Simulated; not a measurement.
# Li2O (111) on Hf(0001): work function and capacitance, part 5 of 5

How does Li2O (111) on Hf(0001) act as a gate dielectric or work-function layer?

Plane-wave DFT, PBEsol, built-in PAW.

So far, work function, upper face (eV): step 2 (the bare metal) 4.32; step 3 (7 atoms, units 1) 3.50; step 8 (10 atoms, units 2) 3.42; step 13 (13 atoms, units 3) 3.41.

## 17. Relaxing in the field, 13 atoms, units 3, field -0.1 V/Å

The opposite sign, again from the field-free geometry; the difference of the two cancels what relaxes without a field.

File input.yaml:

```yaml
crystal:
  lattice:
    - [3.2668333279, -2.9e-09, 0.0]
    - [-1.6334166614, 2.8291606533, 0.0]
    - [0.0, 0.0, 35.3189585107]
  atoms:
    - { symbol: Hf, position: [0.3333333333, 0.6666666667, 0.254820651] }
    - { symbol: Hf, position: [0.0, 0.0, 0.3253121869] }
    - { symbol: Hf, position: [0.3333333333, 0.6666666667, 0.3973050515] }
    - { symbol: Hf, position: [0.0, 0.0, 0.4623719365] }
    - { symbol: Li, position: [0.0, 0.0, 0.5634407442] }
    - { symbol: O, position: [0.6666666667, 0.3333333333, 0.5820581891] }
    - { symbol: Li, position: [0.3333333333, 0.6666666667, 0.6003856313] }
    - { symbol: Li, position: [0.6666666667, 0.3333333333, 0.6380353646] }
    - { symbol: O, position: [0.3333333333, 0.6666666667, 0.6565915622] }
    - { symbol: Li, position: [0.0, 0.0, 0.6751364529] }
    - { symbol: Li, position: [0.3333333333, 0.6666666667, 0.7124783309] }
    - { symbol: O, position: [0.0, 0.0, 0.7313605163] }
    - { symbol: Li, position: [0.6666666667, 0.3333333333, 0.748670857] }
kpoints:
  mp_grid: { grid: [12, 12, 1] }
hamiltonian:
  xc: pbesol
scf:
  occupations: { method: fermi_dirac, width: 0.1 }
  convergence: { dr2_threshold: 1.0e-10 }
efield:
  axis: 3
  dipole_correction: true
  ramp_position: 0.97
  ramp_width: 0.06
  amplitude: -0.1
relax:
  f_tol: 0.001
  max_steps: 60
  constraints: [{ sites: [0, 1] }]
output:
  write_potential: true
  write_density: true
  volumetric_format: npy
```

The run is started by

```bash
$ dft run input.yaml --threads 4 --pin off --max-ram 12288MiB --backend cpu --events-out ev --progress --plain --runs-dir out
```

Numbers of over 12 decimals in the logs are rounded to 6 here.

Output:

```text
[...]
Crystal: 13 atoms, lattice volume = 326.432 Å³
Basis set: ecut = 420 eV, 6491 PW (Γ), exchange–correlation on 48×48×480 points (8 copies of the dense FFT grid, shifted against one another)
Bands: 84, of which v1, the nominal top of the filled ones, is band 70 counted from 1 (69 counted from 0)
Symmetry: 6 space group operations
[...]
- { symbol: O, position: [0.666667, 0.333333, 0.582576] }
    - { symbol: Li, position: [0.333333, 0.666667, 0.600810] }
    - { symbol: Li, position: [0.666667, 0.333333, 0.638480] }
    - { symbol: O, position: [0.333333, 0.666667, 0.657156] }
[...]
- { symbol: Li, position: [0.333333, 0.666667, 0.712945] }
    - { symbol: O, position: [-3.361698810712734e-17, -2.3238204069535434e-17, 0.731949] }
    - { symbol: Li, position: [0.666667, 0.333333, 0.749081] }
[key lines of the parts left out:]
SCF converged after 9 iterations
Free energy (F): -65298.818087 eV
Fermi energy:    4.370808 eV
Dipole field:    D = -0.029318 V/Å  (p = -0.052889 e·Å, saw-weighted, corrected)
```

Elapsed: 2.1 min, on 4 threads of Arm Neoverse V1, shared host; peak memory 1.1 GiB.

The relaxation took 7 steps and lowered the energy by 3.3e-4 eV; the largest force on the free atoms ends at 5.4e-4 eV/Å.

The dipole is -0.0529 e·Å.

## 18. Work function against thickness

This step: plane-wave DFT, PBEsol, built-in PAW; work function against the film's thickness.

The runs are now put side by side.

Work function, upper face against units of the film:

| units of the film | work function, upper face (eV) |
| --- | --- |
| 0.00 | 4.32 |
| 1.00 | 3.50 |
| 2.00 | 3.42 |
| 3.00 | 3.41 |

The dipole along the normal by units of the film:

| units of the film | dipole along the normal (e·Å) |
| --- | --- |
| 0.00 | 0.00401 |
| 1.00 | 0.0458 |
| 2.00 | 0.0495 |
| 3.00 | 0.0504 |

## 19. A changed input

This step: plane-wave DFT, PBEsol, built-in PAW.

System of this step: 1 unit of Li2O (111) on Hf(0001). The cell holds 7 atoms: 4 Hf, 2 Li and 1 O. Its edges and angles: a = 3.267 Å, b = 3.267 Å, c = 29.984 Å, α = 90.0°, β = 90.0°, γ = 120.0°. Regions: metal, 4 atoms (4 Hf); film, 3 atoms (2 Li and 1 O). Vacuum lies along c.

An input spoilt on purpose, to show how the run answers: it repeats the earlier run at 0.1 V/Å, 1 unit with scf.mixing to algorithm: broyden, beta: 1.5, ndim: 1, preconditioner: none, and scf.max_iter set to 100.

File input.yaml:

```yaml
crystal:
  lattice:
    - [3.2668333279, -2.9e-09, 0.0]
    - [-1.6334166614, 2.8291606533, 0.0]
    - [0.0, 0.0, 29.9842420234]
  atoms:
    - { symbol: Hf, position: [0.3333333333, 0.6666666667, 0.3001576626] }
    - { symbol: Hf, position: [0.0, 0.0, 0.3831908649] }
    - { symbol: Hf, position: [0.3333333333, 0.6666666667, 0.4679809086] }
    - { symbol: Hf, position: [0.0, 0.0, 0.5446063571] }
    - { symbol: Li, position: [0.0, 0.0, 0.6614296006] }
    - { symbol: O, position: [0.6666666667, 0.3333333333, 0.6837743198] }
    - { symbol: Li, position: [0.3333333333, 0.6666666667, 0.7038931319] }
kpoints:
  mp_grid: { grid: [12, 12, 1] }
hamiltonian:
  xc: pbesol
scf:
  occupations: { method: fermi_dirac, width: 0.1 }
  convergence: { dr2_threshold: 1.0e-10 }
  mixing: { algorithm: broyden, beta: 1.5, ndim: 1, preconditioner: none }
  max_iter: 100
efield:
  axis: 3
  dipole_correction: true
  ramp_position: 0.97
  ramp_width: 0.06
  amplitude: 0.1
output:
  write_potential: true
  write_density: true
  volumetric_format: npy
```

Output:

```text
Error: invalid value for `scf.mixing.beta`: must be finite and in (0, 1]; got 1.5
```

Elapsed: 0.03 s, on 4 threads; peak memory 0.031 GiB.

The program refused the input before any cycle.

The program's message: “Error: invalid value for `scf.mixing.beta`: must be finite and in (0, 1]; got 1.5”

The fault put into the input: mixing far too strong.

## 20. Outcome

```
work function of the strained metal : 4.32 eV
work function with 1 unit           : 3.50 eV
work function with 2 units          : 3.42 eV
work function with 3 units          : 3.41 eV
```

The thickest film changes the work function by -0.91 eV, to 3.41 eV; no ε of the film was obtained. The change is set by the first layers and then levels off. A fall is what compression of the metal's electron tail, or electrons passing from film to metal, would give. In some field runs the program warns of electrons in the vacuum, so the response of those films is left out. Film thickness counts from the metal's top layer to the film's top atom, and the fit includes the thinnest film, which has no interior. There is no dispersion term, so a weakly bound film may sit too far out, which weakens the change of the work function. The metal is strained by 2.1 % against its tabulated lattice to fit the film, and one registry was run.

[Logs are printed without paths, hosts, clocks, repeated set-up lines and the standing remarks that a program may print on its own settings, such as how far it seeks lower states.]

[Hosts, paths, dates, database ids (printed as entryN), source tags and the programs' standing remarks are cut or masked in the printed files.]

[Maps of the electrostatic potential energy from the program leave out the sawtooth potential of an applied field or a dipole correction, so their vacuum need not be flat; planar profiles and work functions include it.]
